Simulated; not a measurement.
# What CaGeS3 in R-3c, a phase reached by a soft mode distorts into, part 2 of 3

Which phase does CaGeS3 in R-3c, a phase reached by a soft mode fall into along its unstable mode, and how much energy does it gain?

DFT PBEsol, scalar-relativistic, plane waves, PAW; PAW set soft_1.

So far. Step 4 (The mode frozen in, largest atomic shift 0.22 Å): The run ends at a pressure of 0.52 GPa, with forces up to 0.11 eV/Å. Step 5 (Energy along the mode, all amplitudes (two of the runs …): The lowest of the steps tried is at 0.22 Å, 10.7 meV/atom below the parent; the bottom of the well need not coincide with a step.

The structure was built from a prototype and need not be the compound's stable phase.

## (6) Relaxing from the distorted cell

Starting from the lowest point found, all atoms and the cell are let go, so that strain and other modes of the same symmetry can join in.

input.yaml reads:

```yaml
crystal:
  lattice:
    - [3.3836028629, 1.9535240237, 5.0245351162]
    - [-3.3836028629, 1.9535240237, 5.0245351162]
    - [0.0, -3.9070480475, 5.0245351162]
  atoms:
    - { symbol: Ca, position: [0.7354049516, 0.7354049516, 0.7354049516] }
    - { symbol: Ca, position: [0.2354049516, 0.2354049516, 0.2354049516] }
    - { symbol: Ge, position: [0.4964436936, 0.4964436936, 0.4964436936] }
    - { symbol: Ge, position: [-0.0035563064, -0.0035563064, -0.0035563064] }
    - { symbol: S, position: [0.8481270467, 0.2699368997, 0.6582378279] }
    - { symbol: S, position: [0.1582378279, 0.7699368997, 0.3481270467] }
    - { symbol: S, position: [0.3481270467, 0.1582378279, 0.7699368997] }
    - { symbol: S, position: [0.6582378279, 0.8481270467, 0.2699368997] }
    - { symbol: S, position: [0.7699368997, 0.3481270467, 0.1582378279] }
    - { symbol: S, position: [0.2699368997, 0.6582378279, 0.8481270467] }
kpoints:
  mp_grid: { grid: [6, 6, 6] }
hamiltonian:
  xc: pbesol
  pseudopotentials: { kind: paw, paw: { folder: soft_1 }, xc_functional: pbe }
scf:
  occupations: { method: methfessel_paxton, width: 0.2 }
output:
  forces: true
  stress: true
  eigenvalues: true
relax:
  adjacent_minimum: "off"
  f_tol: 0.002
  max_steps: 120
  cell: { stress_tol: 0.03 }
```

The run is started by

```bash
> dft run input.yaml --threads 4 --pin off --max-ram 16384MiB --backend cpu --events-out ev --progress --plain --runs-dir out
```

Numbers of over 12 decimals in the logs are rounded to 6 here.

The program printed:

```text
[...]
Crystal: 10 atoms, lattice volume = 199.272 Å³
Basis set: ecut = 420 eV, 3881 PW (Γ), exchange–correlation on 90×90×90 points (8 copies of the dense FFT grid, shifted against one another)
Bands: 52, of which v1, the nominal top of the filled ones, is band 42 counted from 1 (41 counted from 0)
Symmetry: 6 space group operations
[...]
k-points: 32 of 216 (time reversal used)
[...]
SCF iter   1: F=—  HF=-17416.317219 eV  |F-HF|=—  |Δ(HF+E_count)|=         —  Δρ=5.31e-2  dr2=1.22e1  ethr=3.10e-3  ⟨swp⟩=9.9  Hψ=8111  notcnv=0
[...]
SCF iter   9: F=-17412.502572 eV  HF=-17412.502572 eV  |F-HF|=1.80e-8  |Δ(HF+E_count)|=   2.60e-7  S|Δr|=    0.00e0  Δρ=3.63e-6  dr2=4.04e-8  ethr=1.19e-10  ⟨swp⟩=16.9  Hψ=9339  notcnv=0
SCF 1 converged in 9 iterations: F = -17412.502572 eV  dr2 = 4.04e-8
[...]
relax step   1: F+E_penalty+E_count = -17412.50257161 eV  Δ(F+E_penalty+E_count) = +0.000e0 eV  max|allowed force component| = 1.115e-1 eV/Å  Δτ_max = 0.0000 Å  P = +0.519 GPa  Ω = 199.272 Å³  (9 SCF iters, dr2 threshold 1.00e-7 eV, accepted)
Crystal: 10 atoms, lattice volume = 202.869 Å³
Basis set: ecut = 420 eV, 3989 PW (Γ), exchange–correlation on 90×90×90 points (8 copies of the dense FFT grid, shifted against one another)
[...]
iter 1 solved again at ethr=7.15e-5 eV; its pass at ethr=3.10e-3 eV (dr2=6.00e-2 eV) is discarded
[...]
SCF iter   7: F=-17412.594514 eV  HF=-17412.594514 eV  |F-HF|=2.00e-8  |Δ(HF+E_count)|=   3.36e-6  S|Δr|=    0.00e0  Δρ=8.54e-6  dr2=2.06e-7  ethr=1.19e-9  ⟨swp⟩=8.9  Hψ=7907  notcnv=0
SCF 2 converged in 7 iterations: F = -17412.594514 eV  dr2 = 2.06e-7
[...]
relax step   2: F+E_penalty+E_count = -17412.59451401 eV  Δ(F+E_penalty+E_count) = -9.194e-2 eV  max|allowed force component| = 2.437e-1 eV/Å  Δτ_max = 0.0670 Å  P = +0.004 GPa  Ω = 202.869 Å³  energy of the carried Pulay correction = -6.541e-4 eV  (7 SCF iters, dr2 threshold 1.00e-6 eV, accepted)
Crystal: 10 atoms, lattice volume = 205.214 Å³
Basis set: ecut = 420 eV, 3979 PW (Γ), exchange–correlation on 90×90×90 points (8 copies of the dense FFT grid, shifted against one another)
[...]
SCF iter   7: F=-17412.595328 eV  HF=-17412.595327 eV  |F-HF|=1.01e-6  |Δ(HF+E_count)|=   2.72e-6  S|Δr|=    0.00e0  Δρ=1.50e-5  dr2=6.04e-7  ethr=1.19e-9  ⟨swp⟩=8.1  Hψ=9146  notcnv=0
WARN: on these k-points the computed levels leave a gap of 0.6910 eV at the electron count, 3.5 widths of the methfessel_paxton smearing (0.2000 eV); against the step filling of these same bands (every level under the gap full, every level over it empty) smearing changes F+E_penalty+E_count by +0.264 meV and its σ→0 estimate by -0.391 meV; at least one of the two is larger in size than the energy tolerance (0.100 meV [...]
SCF 3 converged in 7 iterations: F = -17412.595328 eV  dr2 = 6.04e-7
relax step   3: F+E_penalty+E_count = -17412.59532822 eV  Δ(F+E_penalty+E_count) = -8.142e-4 eV  max|allowed force component| = 5.096e-1 eV/Å  Δτ_max = 0.1952 Å  P = +1.016 GPa  Ω = 205.214 Å³  energy of the carried Pulay correction = -1.074e-3 eV  (7 SCF iters, dr2 threshold 1.00e-6 eV, accepted)
[... from here on, the SCF cycles and remarks between the steps are left out ...]
relax step   4: F+E_penalty+E_count = -17412.67578283 eV  Δ(F+E_penalty+E_count) = -8.045e-2 eV  max|allowed force component| = 2.612e-1 eV/Å  Δτ_max = 0.1119 Å  P = -0.388 GPa  Ω = 206.462 Å³  energy of the carried Pulay correction = -1.296e-3 eV  (7 SCF iters, dr2 threshold 1.00e-6 eV, accepted)
relax step   5: F+E_penalty+E_count = -17412.70780687 eV  Δ(F+E_penalty+E_count) = -3.202e-2 eV  max|allowed force component| = 2.307e-1 eV/Å  Δτ_max = 0.0712 Å  P = -0.150 GPa  Ω = 206.436 Å³  energy of the carried Pulay correction = -1.291e-3 eV  (6 SCF iters, dr2 threshold 1.00e-6 eV, accepted)
relax step   6: F+E_penalty+E_count = -17412.72373057 eV  Δ(F+E_penalty+E_count) = -1.592e-2 eV  max|allowed force component| = 1.481e-1 eV/Å  Δτ_max = 0.1560 Å  P = +1.905 GPa  Ω = 208.749 Å³  energy of the carried Pulay correction = -1.698e-3 eV  (7 SCF iters, dr2 threshold 1.00e-6 eV, accepted)
relax step   7: F+E_penalty+E_count = -17412.74395088 eV  Δ(F+E_penalty+E_count) = -2.022e-2 eV  max|allowed force component| = 1.637e-1 eV/Å  Δτ_max = 0.0304 Å  P = -0.471 GPa  Ω = 213.565 Å³  energy of the carried Pulay correction = -2.531e-3 eV  (6 SCF iters, dr2 threshold 1.00e-6 eV, accepted)
relax step   8: F+E_penalty+E_count = -17412.75656912 eV  Δ(F+E_penalty+E_count) = -1.262e-2 eV  max|allowed force component| = 4.171e-2 eV/Å  Δτ_max = 0.0309 Å  P = -0.149 GPa  Ω = 211.937 Å³  energy of the carried Pulay correction = -2.252e-3 eV  (5 SCF iters, dr2 threshold 1.00e-6 eV, accepted)
relax step   9: F+E_penalty+E_count = -17412.75873429 eV  Δ(F+E_penalty+E_count) = -2.165e-3 eV  max|allowed force component| = 7.951e-3 eV/Å  Δτ_max = 0.0214 Å  P = +0.047 GPa  Ω = 212.187 Å³  energy of the carried Pulay correction = -2.295e-3 eV  (6 SCF iters, dr2 threshold 1.14e-7 eV, accepted)
relax step  10: F+E_penalty+E_count = -17412.75886250 eV  Δ(F+E_penalty+E_count) = -1.282e-4 eV  max|allowed force component| = 6.865e-3 eV/Å  Δτ_max = 0.0067 Å  P = -0.001 GPa  Ω = 212.766 Å³  energy of the carried Pulay correction = -2.395e-3 eV  (7 SCF iters, dr2 threshold 5.86e-9 eV, accepted)
relax step  11: F+E_penalty+E_count = -17412.75893410 eV  Δ(F+E_penalty+E_count) = -7.161e-5 eV  max|allowed force component| = 2.479e-3 eV/Å  Δτ_max = 0.0097 Å  P = -0.001 GPa  Ω = 213.422 Å³  energy of the carried Pulay correction = -2.507e-3 eV  (7 SCF iters, dr2 threshold 2.95e-9 eV, accepted)
relax step  12: F+E_penalty+E_count = -17412.75891004 eV  Δ(F+E_penalty+E_count) = +2.406e-5 eV  max|allowed force component| = 1.569e-3 eV/Å  Δτ_max = 0.0076 Å  P = +0.004 GPa  Ω = 213.882 Å³  energy of the carried Pulay correction = -2.586e-3 eV  (8 SCF iters, dr2 threshold 3.84e-10 eV, accepted)
relax step  13: F+E_penalty+E_count = -17412.75886634 eV  Δ(F+E_penalty+E_count) = +4.369e-5 eV  max|allowed force component| = 2.410e-3 eV/Å  Δτ_max = 0.0130 Å  P = +0.007 GPa  Ω = 214.712 Å³  energy of the carried Pulay correction = -2.727e-3 eV  (9 SCF iters, accepted)
[...]
relax step  17: F+E_penalty+E_count = -17412.89960284 eV  Δ(F+E_penalty+E_count) = -4.809e-3 eV  max|allowed force component| = 2.579e-1 eV/Å  Δτ_max = 0.1122 Å  P = +0.070 GPa  Ω = 237.708 Å³  energy of the carried Pulay correction = -6.433e-3 eV  (7 SCF iters, dr2 threshold 1.00e-6 eV, accepted)
relax step  18: F+E_penalty+E_count = -17412.93267892 eV  Δ(F+E_penalty+E_count) = -3.308e-2 eV  max|allowed force component| = 1.445e-1 eV/Å  Δτ_max = 0.0894 Å  P = -0.028 GPa  Ω = 243.748 Å³  energy of the carried Pulay correction = -7.344e-3 eV  (8 SCF iters, dr2 threshold 1.00e-6 eV, accepted)
relax step  19: F+E_penalty+E_count = -17412.94304886 eV  Δ(F+E_penalty+E_count) = -1.037e-2 eV  max|allowed force component| = 1.222e-1 eV/Å  Δτ_max = 0.0417 Å  P = -0.141 GPa  Ω = 240.460 Å³  energy of the carried Pulay correction = -6.851e-3 eV  (7 SCF iters, dr2 threshold 1.00e-6 eV, accepted)
relax step  20: F+E_penalty+E_count = -17412.94490477 eV  Δ(F+E_penalty+E_count) = -1.856e-3 eV  max|allowed force component| = 7.774e-2 eV/Å  Δτ_max = 0.0230 Å  P = -0.151 GPa  Ω = 240.840 Å³  energy of the carried Pulay correction = -6.909e-3 eV  (6 SCF iters, dr2 threshold 9.34e-7 eV, accepted)
relax step  21: F+E_penalty+E_count = -17412.94789950 eV  Δ(F+E_penalty+E_count) = -2.995e-3 eV  max|allowed force component| = 1.032e-2 eV/Å  Δτ_max = 0.0175 Å  P = +0.035 GPa  Ω = 240.093 Å³  energy of the carried Pulay correction = -6.796e-3 eV  (5 SCF iters, dr2 threshold 3.78e-7 eV, accepted)
relax step  22: F+E_penalty+E_count = -17412.94800592 eV  Δ(F+E_penalty+E_count) = -1.064e-4 eV  max|allowed force component| = 1.063e-3 eV/Å  Δτ_max = 0.0042 Å  P = +0.003 GPa  Ω = 240.490 Å³  energy of the carried Pulay correction = -6.856e-3 eV  (6 SCF iters, dr2 threshold 9.24e-9 eV, accepted)
relax step  23: F+E_penalty+E_count = -17413.05583631 eV  Δ(F+E_penalty+E_count) = -1.078e-1 eV  max|allowed force component| = 8.542e-3 eV/Å  Δτ_max = 0.0000 Å  P = +0.511 GPa  Ω = 240.490 Å³  stress off target by 1.37e0 GPa  SCF on the basis re-selected at this cell (its energy is not comparable with the rows above)  (9 SCF iters)
relax step  24: F+E_penalty+E_count = -17413.10612050 eV  Δ(F+E_penalty+E_count) = -5.028e-2 eV  max|allowed force component| = 9.659e-3 eV/Å  Δτ_max = 0.0421 Å  P = +0.206 GPa  Ω = 246.650 Å³  energy of the carried Pulay correction = -8.255e-4 eV  (7 SCF iters, dr2 threshold 1.00e-6 eV, accepted)
relax step  25: F+E_penalty+E_count = -17413.11975014 eV  Δ(F+E_penalty+E_count) = -1.363e-2 eV  max|allowed force component| = 2.678e-2 eV/Å  Δτ_max = 0.0381 Å  P = -0.009 GPa  Ω = 251.251 Å³  energy of the carried Pulay correction = -1.535e-3 eV  (7 SCF iters, dr2 threshold 9.71e-7 eV, accepted)
relax step  26: F+E_penalty+E_count = -17413.11981166 eV  Δ(F+E_penalty+E_count) = -6.152e-5 eV  max|allowed force component| = 3.155e-2 eV/Å  Δτ_max = 0.0090 Å  P = -0.016 GPa  Ω = 251.485 Å³  energy of the carried Pulay correction = -1.572e-3 eV  (7 SCF iters, dr2 threshold 4.48e-8 eV, accepted)
relax step  27: F+E_penalty+E_count = -17413.11922487 eV  Δ(F+E_penalty+E_count) = +5.868e-4 eV  max|allowed force component| = 7.303e-2 eV/Å  Δτ_max = 0.0076 Å  P = +0.194 GPa  Ω = 251.345 Å³  energy of the carried Pulay correction = -1.541e-3 eV  (6 SCF iters, dr2 threshold 6.22e-8 eV, rejected (line search))
relax step  28: F+E_penalty+E_count = -17413.12012872 eV  Δ(F+E_penalty+E_count) = -3.171e-4 eV  max|allowed force component| = 1.189e-2 eV/Å  Δτ_max = 0.0037 Å  P = -0.002 GPa  Ω = 251.487 Å³  energy of the carried Pulay correction = -1.572e-3 eV  (9 SCF iters, accepted)
relax step  29: F+E_penalty+E_count = -17413.12018114 eV  Δ(F+E_penalty+E_count) = -5.242e-5 eV  max|allowed force component| = 8.314e-4 eV/Å  Δτ_max = 0.0024 Å  P = +0.002 GPa  Ω = 251.490 Å³  energy of the carried Pulay correction = -1.573e-3 eV  (6 SCF iters, dr2 threshold 8.83e-9 eV, accepted)
Basis set: ecut = 420 eV, 4871 PW (Γ), exchange–correlation on 108×108×108 points (8 copies of the dense FFT grid, shifted against one another)
[...]
SCF iter   1: F=—  HF=-17413.122095 eV  |F-HF|=—  |Δ(HF+E_count)|=         —  Δρ=1.05e-4  dr2=1.59e-6  ethr=1.71e-6  ⟨swp⟩=3.8  Hψ=12464  notcnv=0
eigensolver tolerance schedule: the retry pair's looser diagonalisation over-reported the residual by 900.56 of it (diagonalisation noise at 0.99 of the residual, at the tolerance the schedule requests for it); recorded, not acted on — ethr = c·dr2/N_el stays at c = 1.0e-1
[...]
SCF iter   2: F=—  HF=-17413.122290 eV  |F-HF|=—  |Δ(HF+E_count)|=   1.95e-4  S|Δr|=    0.00e0  Δρ=5.42e-5  dr2=5.23e-7  ethr=1.89e-9  ⟨swp⟩=3.3  Hψ=3574  notcnv=0
[...]
SCF iter   6: F=-17413.122360 eV  HF=-17413.122360 eV  |F-HF|=3.64e-11  |Δ(HF+E_count)|=  3.64e-12  S|Δr|=    0.00e0  Δρ=9.82e-8  dr2=2.02e-11  ethr=1.00e-12  ⟨swp⟩=8.1  Hψ=8021  notcnv=0
SCF 30 converged in 6 iterations: F = -17413.122360 eV  dr2 = 2.02e-11
relax step  30: F+E_penalty+E_count = -17413.12236037 eV  Δ(F+E_penalty+E_count) = -2.179e-3 eV  max|allowed force component| = 1.016e-3 eV/Å  Δτ_max = 0.0000 Å  P = +0.000 GPa  Ω = 251.490 Å³  stress off target by 2.02e-2 GPa  SCF on the basis re-selected at this cell (its energy is not comparable with the rows above)  (6 SCF iters)
[...]
SCF converged after 6 iterations
[...]
Free energy (F): -17413.122360 eV
[...]
Internal energy: -17413.122360 eV  (E = F + TS)
E sigma→0 (E₀):  -17413.122360 eV
Fermi energy:    5.107107 eV
[...]
--- Forces (eV/Å), atoms counted from 1 ---
  atom   1  Ca     0.00000000    -0.00000000     0.00085660
  atom   2  Ca    -0.00000000    -0.00000000     0.00085660
  atom   3  Ge     0.00000000     0.00000000    -0.00013938
  atom   4  Ge    -0.00000000     0.00000000    -0.00013938
  atom   5  S      0.00044997    -0.00091313    -0.00023900
  atom   6  S      0.00101578     0.00006688    -0.00023900
  atom   7  S     -0.00056581     0.00084626    -0.00023900
  atom   8  S      0.00056581     0.00084626    -0.00023900
  atom   9  S     -0.00044997    -0.00091313    -0.00023900
  atom  10  S     -0.00101578     0.00006688    -0.00023900
  max |Σ_I F_I| component: 4.51e-7 eV/Å
--- Stress (GPa, compression-positive) ---
       -0.009444       0.000000      -0.000000
        0.000000      -0.009444      -0.000000
       -0.000000      -0.000000       0.020156
  P = ⅓ Tr σ = 0.0004 GPa (0.004 kbar)
--- Band table (eV; the first three rows and the last of 32) ---
  k-point 0: bands = [... 38 lower, 3.5486, 3.5579, 4.1637, 4.1637, 6.0387, 6.9134, 7.2933, 8.0168, ... 6 higher]
  k-point 1: bands = [... 38 lower, 3.5035, 3.6139, 3.8995, 4.1038, 6.0916, 7.2000, 7.2701, 7.8215, ... 6 higher]
  k-point 2: bands = [... 38 lower, 3.3962, 3.5510, 3.8240, 4.0046, 6.3077, 7.0396, 7.3788, 7.4401, ... 6 higher]
  k-point 31: bands = [... 38 lower, 3.8532, 3.8532, 3.8532, 3.8532, 6.5655, 6.5655, 7.4393, 7.4393, ... 6 higher]
--- Relaxed structure (28 steps of the walk, 27 accepted, 2 SCFs on fresh bases) ---
  F+E_penalty+E_count = -17413.12236037 eV   max|allowed force component| = 1.016e-3 eV/Å   (the final SCF, on the basis selected at the relaxed cell)
  cell:  # Å, volume = 251.4904 Å³
    - [3.277265, 1.892130, 6.759393]
    - [-3.277265, 1.892130, 6.759393]
    - [0, -3.784260, 6.759393]
  atoms:
    - { symbol: Ca, position: [0.710912, 0.710912, 0.710912] }
    - { symbol: Ca, position: [0.210912, 0.210912, 0.210912] }
    - { symbol: Ge, position: [0.454606, 0.454606, 0.454606] }
    - { symbol: Ge, position: [-0.045394, -0.045394, -0.045394] }
    - { symbol: S, position: [0.906335, 0.291372, 0.644925] }
    - { symbol: S, position: [0.144925, 0.791372, 0.406335] }
    - { symbol: S, position: [0.406335, 0.144925, 0.791372] }
    - { symbol: S, position: [0.644925, 0.906335, 0.291372] }
    - { symbol: S, position: [0.791372, 0.406335, 0.144925] }
    - { symbol: S, position: [0.291372, 0.644925, 0.906335] }
```

Elapsed: 5.3 min, on 4 threads of Arm Neoverse V1, shared host; peak memory 0.81 GiB.

Relaxation path (22 of 30):

| step | energy less that of the first step (eV) | largest force component (eV/Å) | pressure (GPa) | volume (Å³) |
| --- | --- | --- | --- | --- |
| 1 | 0.0000 | 0.1115 | 0.52 | 199.27 |
| 2 | -0.0919 | 0.2437 | 0.00 | 202.87 |
| 4 | -0.1732 | 0.2612 | -0.39 | 206.46 |
| 5 | -0.2052 | 0.2307 | -0.15 | 206.44 |
| 7 | -0.2414 | 0.1637 | -0.47 | 213.56 |
| 8 | -0.2540 | 0.0417 | -0.15 | 211.94 |
| 9 | -0.2562 | 0.0080 | 0.05 | 212.19 |
| 11 | -0.2564 | 0.0025 | 0.00 | 213.42 |
| 12 | -0.2563 | 0.0016 | 0.00 | 213.88 |
| 13 | -0.2563 | 0.0024 | 0.01 | 214.71 |
| 15 | -0.3038 | 0.1463 | 0.49 | 225.20 |
| 16 | -0.3922 | 0.2134 | 0.59 | 236.55 |
| 18 | -0.4301 | 0.1445 | -0.03 | 243.75 |
| 19 | -0.4405 | 0.1222 | -0.14 | 240.46 |
| 20 | -0.4423 | 0.0777 | -0.15 | 240.84 |
| 22 | -0.4454 | 0.0011 | 0.00 | 240.49 |
| 23* | -0.5533 | 0.0085 | 0.51 | 240.49 |
| 24 | -0.6035 | 0.0097 | 0.21 | 246.65 |
| 26 | -0.6172 | 0.0315 | -0.02 | 251.49 |
| 27 | -0.6167 | 0.0730 | 0.19 | 251.34 |
| 29 | -0.6176 | 0.0008 | 0.00 | 251.49 |
| 30* | -0.6198 | 0.0010 | 0.00 | 251.49 |

Relaxation steps marked * repeat the geometry before them on a plane-wave basis chosen anew for their cell, so energy and pressure can jump there. Other such steps can lie between the rows shown. Relaxation step 27 was tried and not accepted.

Forces are held to the 6 operations that the run works with; a distortion that breaks them can't arise in this run.

| cell as run | before | after | change |
| --- | --- | --- | --- |
| a (Å) | 6.365 | 7.747 | +21.7 % |
| b (Å) | 6.365 | 7.747 | +21.7 % |
| c (Å) | 6.365 | 7.747 | +21.7 % |
| α (°) | 64.23 | 50.06 | -22.1 % |
| β (°) | 64.23 | 50.06 | -22.1 % |
| γ (°) | 64.23 | 50.06 | -22.1 % |
| volume (Å³/atom) | 19.93 | 25.15 | +26.2 % |

The atoms that moved most (Å, as changes of fractional coordinates times the final cell):

| atom | dx | dy | dz | length |
| --- | --- | --- | --- | --- |
| Ge3 | 0.000 | 0.000 | -0.848 | 0.848 |
| Ge4 | 0.000 | 0.000 | -0.848 | 0.848 |
| S9 | -0.121 | 0.201 | 0.448 | 0.506 |
| S6 | -0.114 | -0.205 | 0.448 | 0.506 |
| S5 | 0.121 | 0.201 | 0.448 | 0.506 |
| S8 | -0.234 | 0.004 | 0.448 | 0.506 |
| S10 | 0.114 | -0.205 | 0.448 | 0.506 |
| S7 | 0.234 | 0.004 | 0.448 | 0.506 |

Numbers from this step:

| Item | Value |
| --- | --- |
| pressure | 4.23e-4 GPa |
| volume per atom | 25.15 Å³ |
| gap on the k-mesh | 1.875 eV |

The distorted start has space group R3c; the relaxation ends in R3c.

## (7) The new phase in its own primitive cell

The relaxed structure is symmetrised, reduced to its primitive cell and relaxed tightly, as its phonons need.

input.yaml reads:

```yaml
crystal:
  lattice:
    - [3.2772651614, 1.8921299231, 6.759393202]
    - [-3.2772651614, 1.8921299231, 6.759393202]
    - [0.0, -3.7842598463, 6.759393202]
  atoms:
    - { symbol: Ca, position: [0.2890875296, 0.2890875296, 0.2890875296] }
    - { symbol: Ca, position: [0.7890875296, 0.7890875296, 0.7890875296] }
    - { symbol: Ge, position: [0.5453939682, 0.5453939682, 0.5453939682] }
    - { symbol: Ge, position: [0.0453939682, 0.0453939682, 0.0453939682] }
    - { symbol: S, position: [0.3550749751, 0.7086276793, 0.0936654283] }
    - { symbol: S, position: [0.5936654283, 0.2086276793, 0.8550749751] }
    - { symbol: S, position: [0.2086276793, 0.8550749751, 0.5936654283] }
    - { symbol: S, position: [0.7086276793, 0.0936654283, 0.3550749751] }
    - { symbol: S, position: [0.8550749751, 0.5936654283, 0.2086276793] }
    - { symbol: S, position: [0.0936654283, 0.3550749751, 0.7086276793] }
kpoints:
  mp_grid: { grid: [6, 6, 6] }
hamiltonian:
  xc: pbesol
  pseudopotentials: { kind: paw, paw: { folder: soft_1 }, xc_functional: pbe }
scf:
  occupations: { method: fixed }
output:
  forces: true
  stress: true
  eigenvalues: true
relax:
  adjacent_minimum: "off"
  f_tol: 0.001
  max_steps: 60
  cell: { stress_tol: 0.01 }
```

The program printed:

```text
[...]
Crystal: 10 atoms, lattice volume = 251.490 Å³
Basis set: ecut = 420 eV, 4871 PW (Γ), exchange–correlation on 108×108×108 points (8 copies of the dense FFT grid, shifted against one another)
Bands: 52, of which v1, the nominal top of the filled ones, is band 42 counted from 1 (41 counted from 0)
Symmetry: 6 space group operations
[...]
- { symbol: Ge, position: [0.545398, 0.545398, 0.545398] }
    - { symbol: Ge, position: [0.045398, 0.045398, 0.045398] }
    - { symbol: S, position: [0.355122, 0.708531, 0.093713] }
    - { symbol: S, position: [0.593713, 0.208531, 0.855122] }
    - { symbol: S, position: [0.208531, 0.855122, 0.593713] }
    - { symbol: S, position: [0.708531, 0.093713, 0.355122] }
    - { symbol: S, position: [0.855122, 0.593713, 0.208531] }
    - { symbol: S, position: [0.093713, 0.355122, 0.708531] }
[key lines of the parts left out:]
SCF converged after 6 iterations
Free energy (F): -17413.122377 eV
Fermi energy:    4.161618 eV
P = ⅓ Tr σ = 0.0017 GPa (0.017 kbar)
```

Wall time 43 s (4 threads); peak memory 0.81 GiB.

Little changed from the start: no atom moved by 0.005 Å and no cell edge by 0.1 %.

Numbers from this step:

* pressure: 0.001665 GPa
* gap on the k-mesh: 1.874 eV
* volume per atom: 25.16 Å³
* direct gap on mesh: 1.874 eV

The largest force component left is 0.91 meV/Å and the pressure is 0.002 GPa, within the tolerances set. The cell now holds 25.16 Å³/atom.

(Continued in part 3 of 3.)

[Logs are printed without paths, hosts, clocks, repeated set-up lines and the standing remarks that a program may print on its own settings, such as how far it seeks lower states.]

[Hosts, paths, dates, database ids (printed as entryN), source tags and the programs' standing remarks are cut or masked in the printed files.]
